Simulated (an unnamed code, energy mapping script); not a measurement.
## VSe2 monolayer: J from the energies of magnetic orders

Aim: the exchange couplings of VSe2 monolayer from the energies of a few collinear orders, and the ordering temperature that they give.

Program: the unnamed code. Level of theory: PBE with U = 1.28 eV on V d, ortho-atomic projectors; plane waves, U on orthogonalised atomic orbitals unless named otherwise, collinear spin, no spin–orbit coupling. Results are calculated unless marked as measured.

## (1) Set-up

The cell holds 3 atoms: 1 V and 2 Se. Its edges and angles: a = 3.355 Å, b = 3.355 Å, c = 18.067 Å, α = 90.0°, β = 90.0°, γ = 120.0°. It derives from VSe2. one layer cut from the bulk crystal, unrelaxed, 15 A of vacuum. Vacuum lies along c.

A Hubbard U penalises fractional filling of the shell. It raises the cost of virtual hops to the neighbours, so couplings that rest on such hops usually weaken.

## (2) A run to fix the orbital filling

A corrected shell can settle in several orbital fillings. One parallel run, with an occupation width a fifth wider than the orders use, therefore is to supply the occupation matrices. All orders start from them.

input.yaml

```yaml
crystal:
  lattice:
    - [3.354999867, 0.0, 0.0]
    - [-1.677499934, 2.905515115, 0.0]
    - [0.0, 0.0, 18.067]
  atoms:
    - { symbol: V, position: [0.0, 0.0, 0.5], spin: 2.0 }
    - { symbol: Se, position: [0.666666667, 0.333333333, 0.584879] }
    - { symbol: Se, position: [0.333333333, 0.666666667, 0.415121] }
magnetization:
  spin_polarized: true
kpoints:
  mp_grid: { grid: [11, 11, 1] }
hamiltonian:
  xc: pbe
  hubbard:
    sites: [{ species: V, l: d, u_eff: 1.28 }]
    projectors: ortho-atomic
scf:
  occupations: { method: fermi_dirac, width: 0.06 }
output:
  eigenvalues: true
```

On the command line:

```
dft run input.yaml --threads 4 --pin off --max-ram 8192MiB --backend cpu --events-out ev --progress --plain --runs-dir out
```

Numbers of over 12 decimals in the logs are rounded to 6 here.

The log of the run:

```text
Engine: dft, aarch64-unknown-linux-gnu
Pseudopotentials: kind: paw
Pseudopotential: V, paw, valence charge 13, recommended cutoff 420 eV (normal), V.paw
Pseudopotential: Se, paw, valence charge 16, recommended cutoff 420 eV (normal), Se.paw
Functional definition: PBE
  parameter kappa = 0.804
  parameter beta = 0.066725
  exchange = pbe_x(kappa = kappa, mu = beta*pi^2/3)
  correlation = pbe_c(beta = beta)
Crystal: 3 atoms, lattice volume = 176.117 Å³
Basis set: ecut = 420 eV, 3493 PW (Γ)
Bands: 29, of which v1, the nominal top of the filled ones, is band 23 counted from 1 (22 counted from 0)
Symmetry: 12 space group operations
Space group: P-3m1 (ITA 164), of the structure as read, at distance tolerance 5.6e-5 Å
Magnetic group: BNS 164.85 (UNI 1315), of the structure as read, at distance tolerance 5.6e-5 Å
k-points: 16 of 121
Non-local potential: V, projectors of the file, l = 0: 3, l = 1: 2, l = 2: 3, l = 3: 1
Non-local potential: Se, projectors of the file, l = 0: 2, l = 1: 2, l = 2: 3, l = 3: 1
PAW form: soft (Blöchl's): semilocal exchange-correlation on the pseudo side does not see the compensation charge
PAW one-centre angular grid: V, 590 points (default); XC on 64 Gauss nodes
PAW one-centre angular grid: Se, 590 points (default); XC on 64 Gauss nodes
Initial density: superposition of atomic densities (neutral atoms: chi_scale 0, normalization atom)
Starting moments: Σ|m| = 2 μB on 1 of 3 sites
Initial wavefunctions: pseudopotential atomic-orbital guess
Functional: x = pbe(κ = 0.804, μ = 0.219515), c = pbe(β = 0.066725)
iter 1 solved again at ethr=2.94e-3 eV; its pass at ethr=3.10e-3 eV (dr2=1.32e0 eV) is discarded
SCF iter   1: F=—  HF=-13851.295109 eV  |F-HF|=—  |Δ(HF+E_count)|=         —  Δρ=2.07e-2 (↑2.07e-2 ↓1.62e-2)  dr2=1.35e0  dr2_m=4.16e-1  M=1.129 μB ∫|m|=1.855 μB  β_m=0.30  ethr=2.94e-3  ⟨swp⟩=1.0  Hψ=5741  notcnv=0
preconditioner: auto → none  [metal: Δε(μ)=0.161 eV  Ē_g=8.771 eV  σ=0.060 eV  W_gap=0.44  n_scr=18 (ndim 8)  ℏωp=11.5 eV  f_vac=0.634  D(μ)=0.93/eV (n_scr^D=4)  sad-step TF]
SCF iter   2: F=—  HF=-13851.335768 eV  |F-HF|=—  |Δ(HF+E_count)|=   4.07e-2  Δρ=1.36e-2 (↑1.19e-2 ↓1.36e-2)  dr2=1.15e0  dr2_m=1.94e-1  M=1.134 μB ∫|m|=1.892 μB  β_m=0.30  ethr=2.94e-3  ⟨swp⟩=2.0  Hψ=1070  notcnv=0
SCF iter   3: F=—  HF=-13851.352614 eV  |F-HF|=—  |Δ(HF+E_count)|=   1.68e-2  Δρ=2.36e-2 (↑2.36e-2 ↓7.97e-3)  dr2=1.84e0  dr2_m=2.43e-1  M=1.025 μB ∫|m|=1.685 μB  β_m=0.30  ethr=2.56e-3  ⟨swp⟩=3.1  Hψ=1679  notcnv=0  defer=6
SCF iter   4: F=—  HF=-13851.210122 eV  |F-HF|=—  |Δ(HF+E_count)|=   1.42e-1  Δρ=6.04e-3 (↑6.04e-3 ↓5.88e-3)  dr2=2.79e-2  dr2_m=5.31e-2  M=1.113 μB ∫|m|=1.821 μB  β_m=0.30  ethr=2.56e-3  ⟨swp⟩=2.0  Hψ=1252  notcnv=0  defer=20
[...]
SCF iter   8: F=—  HF=-13851.258833 eV  |F-HF|=—  |Δ(HF+E_count)|=   2.16e-3  Δρ=6.61e-4 (↑6.61e-4 ↓5.03e-4)  dr2=1.17e-4  dr2_m=5.38e-4  M=1.112 μB ∫|m|=1.837 μB  β_m=0.65  ethr=1.97e-7  ⟨swp⟩=2.0  Hψ=1666  notcnv=0  defer=25
[...]
SCF 1 converged in 19 iterations: F = -13851.262604 eV  dr2 = 2.21e-8
[...]
Symmetry: 4 space group operations
k-points: 36 of 121
[...]
Starting moments: Σ|m| = 2 μB on 1 of 3 sites; this step starts from the density that it was given
[...]
SCF 2 converged in 8 iterations: F = -13851.262604 eV  dr2 = 4.80e-9
an SCF from another whole filling of 1 corrected shell (1 electron), with 8 of the crystal's symmetry operations given up (36 k-points in place of 16), reached no lower state that the run goes on to. This is no proof of a minimum. Whole fillings of corrected shells: 1 of 1 tried, 0 with no close
[...]
spin=Collinear: Resta preconditioning applied to the charge; magnetization (m = ρ↑ − ρ↓) channel mixes plain (no charge-response kernel on spin).
[...]
an SCF along what the orbitals of the run's state read of its open shells (or to have them read: on a GPU, or by another smearing), with 8 of the crystal's symmetry operations given up (36 k-points in place of 16), reached no lower state that the run goes on to. This is no proof of a minimum
SCF converged after 19 iterations
Magnetization: 1.1107 μB (23.0553 up, 21.9447 down)
Absolute magnetization: 1.7705 μB (∫|ρ↑−ρ↓|, with the PAW one-centre terms)
Spin contamination: 0.1337 ħ² per cell (⟨S²⟩ above its minimum at these occupations)
Per-site moments (μB) at R_I (Å): [(1.211570, 1.019105), (-0.115711, 1.019105), (-0.115711, 1.019105)]
Free energy (F): -13851.262604 eV
Harris-Foulkes:  -13851.262604 eV  (|F-HF|=1.91e-8)
Internal energy: -13851.247763 eV  (E = F + TS)
E sigma→0 (E₀):  -13851.255184 eV
Entropy (-TS):   -0.014841 eV (-4.947 meV/atom)
Fermi energy:    0.391956 eV
--- Per-component energies (eV) ---
  E_band       = -1385.976933
  E_kinetic    = 574.223682
  E_local      = -36205.132004  (includes V_loc(G=0)·N_el)
  E_nonlocal   = -1236.775479
  E_hartree    = 17801.812712
  E_xc         = -339.590068
  E_vxc        = -362.620375  (∫ρ·V_xc dr)
  E_hubbard    = 1.311429  (on-site DFT+U / exact-exchange correction)
  E_vhub       = 0.170057  (the Hubbard potential's part of the band-sum identity)
  E_paw        = -4935.259356  (= ΣΔE_a)
  E_vpaw       = 240.543210  (= ΣTr[D̂ρ^β])
  E_aug_tail   = -0.000833  (compensation charges beyond the density's cutoff)
  E_ewald      = 10488.162154
  E_smearing   = -0.014841  (= −TS)
  E_closure    = -0.000000  (closes the sum)
  Σ components = -13851.262604   (vs F -13851.262604, Δ=0.00e0)
--- Band table (eV; the first three rows and the last of 32) ---
  k-point 0 ↑: bands = [... 19 lower, -1.5259, -0.5800, -0.5800, -0.1534, 1.2069, 1.2069, 3.6711, 3.6711, ... 2 higher]
  k-point 1 ↑: bands = [... 19 lower, -1.2604, -0.8187, -0.7319, -0.2685, 0.9708, 1.2543, 3.1011, 3.5497, ... 2 higher]
  k-point 2 ↑: bands = [... 19 lower, -1.9695, -1.0042, -0.9374, -0.4339, 0.8160, 1.2360, 2.3700, 3.3457, ... 2 higher]
  k-point 15 ↓: bands = [... 19 lower, -2.8766, -2.2389, -2.1834, 1.9494, 2.2886, 2.3392, 2.9739, 3.4513, ... 2 higher]
Occupation matrices written to <dir>
```

Run time: 52 s. Hardware: 4 threads of Arm Neoverse V2, shared host; peak memory 1.1 GiB; 3.4 min of CPU time.

Numbers from this step:

```
final state                       : ferromagnetic
electrons in the corrected shells : 3.833 e
largest moment                    : 1.212 μB
```

## (3) Parallel start in cell A (6 atoms)

The parallel order is the zero of energy for this cell and mesh.

input.yaml

```yaml
crystal:
  lattice:
    - [3.354999867, 0.0, 0.0]
    - [-3.354999868, 5.81103023, 0.0]
    - [0.0, 0.0, 18.067]
  atoms:
    - { symbol: V, position: [0.0, 0.0, 0.5], spin: 2.0 }
    - { symbol: V, position: [0.0, 0.5, 0.5], spin: 2.0 }
    - { symbol: Se, position: [0.666666667, 0.166666666, 0.584879] }
    - { symbol: Se, position: [0.666666667, 0.666666667, 0.584879] }
    - { symbol: Se, position: [0.333333333, 0.333333334, 0.415121] }
    - { symbol: Se, position: [0.333333333, 0.833333333, 0.415121] }
magnetization:
  spin_polarized: true
kpoints:
  mp_grid: { grid: [12, 6, 1] }
hamiltonian:
  xc: pbe
  hubbard:
    sites:
      - { species: V, l: d, u_eff: 1.28 }
      - { site: 0, l: d, u_eff: 1.28, starting_ns: [{ spin: up, occupation_matrix: v1_major }, { spin: down, occupation_matrix: v1_minor }] }
      - { site: 1, l: d, u_eff: 1.28, starting_ns: [{ spin: up, occupation_matrix: v1_major }, { spin: down, occupation_matrix: v1_minor }] }
    projectors: ortho-atomic
    occupation_matrices:
      v1_major:
        matrix:
          - [0.561, 0.0, 0.0, 0.0, 0.0]
          - [0.0, 0.555, 0.0, 0.0, 0.075]
          - [0.0, 0.0, 0.555, 0.075, 0.0]
          - [0.0, 0.0, 0.075, 0.493, 0.0]
          - [0.0, 0.075, 0.0, 0.0, 0.493]
      v1_minor:
        matrix:
          - [0.121, 0.0, 0.0, 0.0, 0.0]
          - [0.0, 0.312, 0.0, 0.0, -0.104]
          - [0.0, 0.0, 0.312, -0.104, 0.0]
          - [0.0, 0.0, -0.104, 0.216, 0.0]
          - [0.0, -0.104, 0.0, 0.0, 0.216]
scf:
  occupations: { method: fermi_dirac, width: 0.05 }
output:
  eigenvalues: true
```

The log of the run:

```text
[...]
Crystal: 6 atoms, lattice volume = 352.234 Å³
Basis set: ecut = 420 eV, 6929 PW (Γ)
Bands: 57, of which v1, the nominal top of the filled ones, is band 45 counted from 1 (44 counted from 0)
Symmetry: 8 space group operations
[...]
k-points: 25 of 72
[...]
Starting moments: Σ|m| = 4 μB on 2 of 6 sites
[...]
SCF iter   1: F=—  HF=-27702.785017 eV  |F-HF|=—  |Δ(HF+E_count)|=         —  Δρ=2.04e-2 (↑2.04e-2 ↓1.78e-2)  dr2=2.90e0  dr2_m=9.22e-1  M=2.228 μB ∫|m|=3.571 μB  β_m=0.30  ethr=3.10e-3  ⟨swp⟩=8.9  Hψ=11847  notcnv=0  defer=17
[...]
SCF iter  20: F=-27702.521463 eV  HF=-27702.521463 eV  |F-HF|=9.03e-9  |Δ(HF+E_count)|=   1.36e-8  Δρ=1.45e-6 (↑1.45e-6 ↓1.91e-7)  dr2=1.01e-8  dr2_m=1.80e-9  M=2.206 μB ∫|m|=3.562 μB  ethr=2.73e-11  ⟨swp⟩=3.1  Hψ=6648  notcnv=0
SCF 1 converged in 20 iterations: F = -27702.521463 eV  dr2 = 1.01e-8
[...]
SCF converged after 20 iterations
Magnetization: 2.2061 μB (46.1031 up, 43.8969 down)
Absolute magnetization: 3.5337 μB (∫|ρ↑−ρ↓|, with the PAW one-centre terms)
[...]
Per-site moments (μB) at R_I (Å): [(1.206563, 1.019105), (1.206563, 1.019105), (-0.116348, 1.019105), (-0.116348, 1.019105), (-0.116348, 1.019105), (-0.116348, 1.019105)]
Free energy (F): -27702.521463 eV
[...]
Internal energy: -27702.503450 eV  (E = F + TS)
E sigma→0 (E₀):  -27702.512457 eV
Entropy (-TS):   -0.018012 eV (-3.002 meV/atom)
Fermi energy:    0.405591 eV
[...]
--- Specified on-site occupations, and those of the state reported ---
  electrons in the specified blocks: 7.6680 specified, 7.6658 found
  site 0 (l=d) ↑: largest change of an orbital's occupation 0.0119; electrons 2.6570 specified, 2.6537 found; spectral distance 0.0154
[...]
site 1 (l=d) ↓: largest change of an orbital's occupation 0.0016; electrons 1.1770 specified, 1.1792 found; spectral distance 0.0022
[...]
--- Band table (eV; the first three rows and the last of 50) ---
  k-point 0 ↑: bands = [... 41 lower, -0.9332, -0.6960, -0.5659, -0.5658, -0.1682, 0.3897, 0.8188, 1.2086, ... 8 higher]
  k-point 1 ↑: bands = [... 41 lower, -0.8967, -0.7996, -0.7685, -0.6970, -0.2652, 0.5167, 0.8297, 0.9968, ... 8 higher]
  k-point 2 ↑: bands = [... 41 lower, -0.9938, -0.9530, -0.9414, -0.8097, -0.4047, 0.7975, 0.8180, 0.8242, ... 8 higher]
  k-point 24 ↓: bands = [... 41 lower, -2.5479, -1.7878, -1.7878, 1.8324, 1.8324, 1.9802, 1.9802, 2.3740, ... 8 higher]
Occupation matrices written to <dir>
```

It took 24 s on 4 threads; peak memory 1.4 GiB; 95 s of CPU time.

Spin moment in the sphere by atom:

```tsv
atom	spin moment in the sphere (μB)
V1	1.21
V2	1.21
Se3	-0.12
Se4	-0.12
Se5	-0.12
Se6	-0.12
```

The run ends ferromagnetic.

## (4) Order 2: compensated +−, cell A of 6 atoms

This order reverses 4 of the 6 neighbours at 3.35 Å, 4 of the 6 neighbours at 5.81 Å and 0 of the 6 neighbours at 6.71 Å, counted for an average magnetic atom.

input.yaml: that of step 3 with these lines changed.

```diff
@@ -7,3 +7,3 @@
     - { symbol: V, position: [0.0, 0.0, 0.5], spin: 2.0 }
-    - { symbol: V, position: [0.0, 0.5, 0.5], spin: 2.0 }
+    - { symbol: V, position: [0.0, 0.5, 0.5], spin: -2.0 }
     - { symbol: Se, position: [0.666666667, 0.166666666, 0.584879] }
@@ -22,3 +22,3 @@
       - { site: 0, l: d, u_eff: 1.28, starting_ns: [{ spin: up, occupation_matrix: v1_major }, { spin: down, occupation_matrix: v1_minor }] }
-      - { site: 1, l: d, u_eff: 1.28, starting_ns: [{ spin: up, occupation_matrix: v1_major }, { spin: down, occupation_matrix: v1_minor }] }
+      - { site: 1, l: d, u_eff: 1.28, starting_ns: [{ spin: up, occupation_matrix: v1_minor }, { spin: down, occupation_matrix: v1_major }] }
     projectors: ortho-atomic
```

The log of the run:

```text
[...]
Crystal: 6 atoms, lattice volume = 352.234 Å³
Basis set: ecut = 420 eV, 6929 PW (Γ)
Bands: 57, of which v1, the nominal top of the filled ones, is band 45 counted from 1 (44 counted from 0)
Symmetry: 4 space group operations
[...]
k-points: 25 of 72
[...]
Starting moments: Σ|m| = 4 μB on 2 of 6 sites
Starting magnetic order: antiferromagnet; a translation exchanges its spin sublattices: spin-degenerate at every k-point
[...]
the translation (0, 0.5, 0) carries every atom to within crystal.symmetry.tolerance of an atom of its element with the starting moment reversed, but both spin channels are solved: the dense FFT box has an odd point count along it
SCF iter   1: F=—  HF=-27702.709363 eV  |F-HF|=—  |Δ(HF+E_count)|=         —  Δρ=1.88e-2 (↑1.88e-2 ↓1.88e-2)  dr2=3.02e0  dr2_m=8.81e-1  M=-0.000 μB ∫|m|=3.162 μB  β_m=0.30  ethr=3.10e-3  ⟨swp⟩=8.0  Hψ=11555  notcnv=0  defer=32
[...]
SCF iter  26: F=-27702.493212 eV  HF=-27702.493212 eV  |F-HF|=4.95e-8  |Δ(HF+E_count)|=   2.52e-8  Δρ=1.96e-6 (↑1.96e-6 ↓1.69e-6)  dr2=6.45e-8  dr2_m=4.82e-9  M=-0.000 μB ∫|m|=2.948 μB  ethr=1.00e-10  ⟨swp⟩=1.0  Hψ=7104  notcnv=0
SCF 1 converged in 26 iterations: F = -27702.493212 eV  dr2 = 6.45e-8
[...]
SCF converged after 26 iterations
Magnetization: -0.0000 μB (45.0000 up, 45.0000 down)
Absolute magnetization: 2.9388 μB (∫|ρ↑−ρ↓|, with the PAW one-centre terms)
[...]
Per-site moments (μB) at R_I (Å): [(1.133691, 1.019105), (-1.133696, 1.019105), (-0.038026, 1.019105), (0.038025, 1.019105), (0.038025, 1.019105), (-0.038026, 1.019105)]
Free energy (F): -27702.493212 eV
[...]
Internal energy: -27702.470216 eV  (E = F + TS)
E sigma→0 (E₀):  -27702.481714 eV
Entropy (-TS):   -0.022996 eV (-3.833 meV/atom)
Fermi energy:    0.180931 eV
[...]
--- Specified on-site occupations, and those of the state reported ---
  electrons in the specified blocks: 7.6680 specified, 7.6919 found
[...]
--- Band table (eV; the first three rows and the last of 50) ---
  k-point 0 ↑: bands = [... 41 lower, -0.7613, -0.6127, -0.1520, 0.1991, 0.9192, 1.0965, 1.1078, 1.8688, ... 8 higher]
  k-point 1 ↑: bands = [... 41 lower, -0.8273, -0.6868, -0.2247, -0.0727, 0.8606, 0.9602, 1.0617, 2.0122, ... 8 higher]
  k-point 2 ↑: bands = [... 41 lower, -1.0149, -0.9451, -0.3595, -0.3305, 0.8029, 0.9013, 1.0275, 2.2679, ... 8 higher]
  k-point 24 ↓: bands = [... 41 lower, -2.5167, -1.8979, -1.7928, 0.0329, 0.5722, 1.0813, 1.9047, 2.1023, ... 8 higher]
Occupation matrices written to <dir>
```

Elapsed: 27 s, on 4 threads; peak memory 1.4 GiB; 1.8 min of CPU time.

Spin moment in the sphere by atom:

```tsv
atom	spin moment in the sphere (μB)
V1	1.13
V2	-1.13
Se3	-0.04
Se4	0.04
Se5	0.04
Se6	-0.04
```

The run ends antiferromagnetic, 15.37 meV a magnetic atom above the parallel order of its cell, a difference that unlike orbital or electronic states can set, not exchange alone (energies taken at zero occupation width, not the printed F).

## (5) Run 3 (parallel; cell B, 9 atoms)

The parallel order again, as the reference for this cell.

input.yaml

```yaml
crystal:
  lattice:
    - [3.354999867, 0.0, 0.0]
    - [-5.032499802, 8.716545345, 0.0]
    - [0.0, 0.0, 18.067]
  atoms:
    - { symbol: V, position: [0.0, 0.0, 0.5], spin: 2.0 }
    - { symbol: V, position: [0.0, 0.333333333, 0.5], spin: 2.0 }
    - { symbol: V, position: [0.0, 0.666666667, 0.5], spin: 2.0 }
    - { symbol: Se, position: [0.666666667, 0.111111111, 0.584879] }
    - { symbol: Se, position: [0.666666667, 0.444444444, 0.584879] }
    - { symbol: Se, position: [0.666666667, 0.777777778, 0.584879] }
    - { symbol: Se, position: [0.333333333, 0.222222222, 0.415121] }
    - { symbol: Se, position: [0.333333333, 0.555555556, 0.415121] }
    - { symbol: Se, position: [0.333333333, 0.888888889, 0.415121] }
magnetization:
  spin_polarized: true
kpoints:
  mp_grid: { grid: [12, 4, 1] }
hamiltonian:
  xc: pbe
  hubbard:
    sites:
      - { species: V, l: d, u_eff: 1.28 }
      - { site: 0, l: d, u_eff: 1.28, starting_ns: [{ spin: up, occupation_matrix: v1_major }, { spin: down, occupation_matrix: v1_minor }] }
      - { site: 1, l: d, u_eff: 1.28, starting_ns: [{ spin: up, occupation_matrix: v1_major }, { spin: down, occupation_matrix: v1_minor }] }
      - { site: 2, l: d, u_eff: 1.28, starting_ns: [{ spin: up, occupation_matrix: v1_major }, { spin: down, occupation_matrix: v1_minor }] }
    projectors: ortho-atomic
    occupation_matrices:
      v1_major:
        matrix:
          - [0.561, 0.0, 0.0, 0.0, 0.0]
          - [0.0, 0.555, 0.0, 0.0, 0.075]
          - [0.0, 0.0, 0.555, 0.075, 0.0]
          - [0.0, 0.0, 0.075, 0.493, 0.0]
          - [0.0, 0.075, 0.0, 0.0, 0.493]
      v1_minor:
        matrix:
          - [0.121, 0.0, 0.0, 0.0, 0.0]
          - [0.0, 0.312, 0.0, 0.0, -0.104]
          - [0.0, 0.0, 0.312, -0.104, 0.0]
          - [0.0, 0.0, -0.104, 0.216, 0.0]
          - [0.0, -0.104, 0.0, 0.0, 0.216]
scf:
  occupations: { method: fermi_dirac, width: 0.05 }
output:
  eigenvalues: true
```

The log of the run:

```text
[...]
Crystal: 9 atoms, lattice volume = 528.352 Å³
Basis set: ecut = 420 eV, 10377 PW (Γ)
Bands: 85, of which v1, the nominal top of the filled ones, is band 68 counted from 1 (67 counted from 0)
Symmetry: 12 space group operations
[...]
k-points: 17 of 48
[...]
Starting moments: Σ|m| = 6 μB on 3 of 9 sites
[...]
k-point 1 ↑: bands = [... 64 lower, -0.7997, -0.7685, -0.6969, -0.6341, -0.2653, 0.5167, 0.7936, 0.8296, ... 13 higher]
  k-point 2 ↑: bands = [... 64 lower, -0.9414, -0.9332, -0.6960, -0.4047, -0.4047, 0.3896, 0.8187, 0.8242, ... 13 higher]
  k-point 16 ↓: bands = [... 64 lower, -1.3375, -1.3375, 0.9412, 0.9412, 1.8324, 1.9801, 2.1579, 2.1579, ... 13 higher]
Occupation matrices written to <dir>
[key lines of the parts left out:]
SCF converged after 20 iterations
Magnetization: 3.3092 μB (69.1546 up, 65.8454 down)
Free energy (F): -41553.782199 eV
Fermi energy:    0.405575 eV
```

Wall time 40 s (4 threads); peak memory 2.2 GiB; 2.6 min of CPU time.

The run ends ferromagnetic. For each magnetic atom its energy differs from the parallel run of the first cell by 0.00 meV, an error that one common reference would have brought in.

[end of part 1 of 2]

[Logs and program files are shortened in this print: banners, set-up blocks, solver, clock and traceback lines can be left out without a mark of their own.]

[Logs are printed without paths, hosts, clocks, repeated set-up lines and the standing remarks that a program may print on its own settings, such as how far it seeks lower states.]

[Hosts, paths, dates, database ids (printed as entryN), source tags and the programs' standing remarks are cut or masked in the printed files.]

[Where a cell is said to come from a database of computed structures, the database is the Materials Project.]
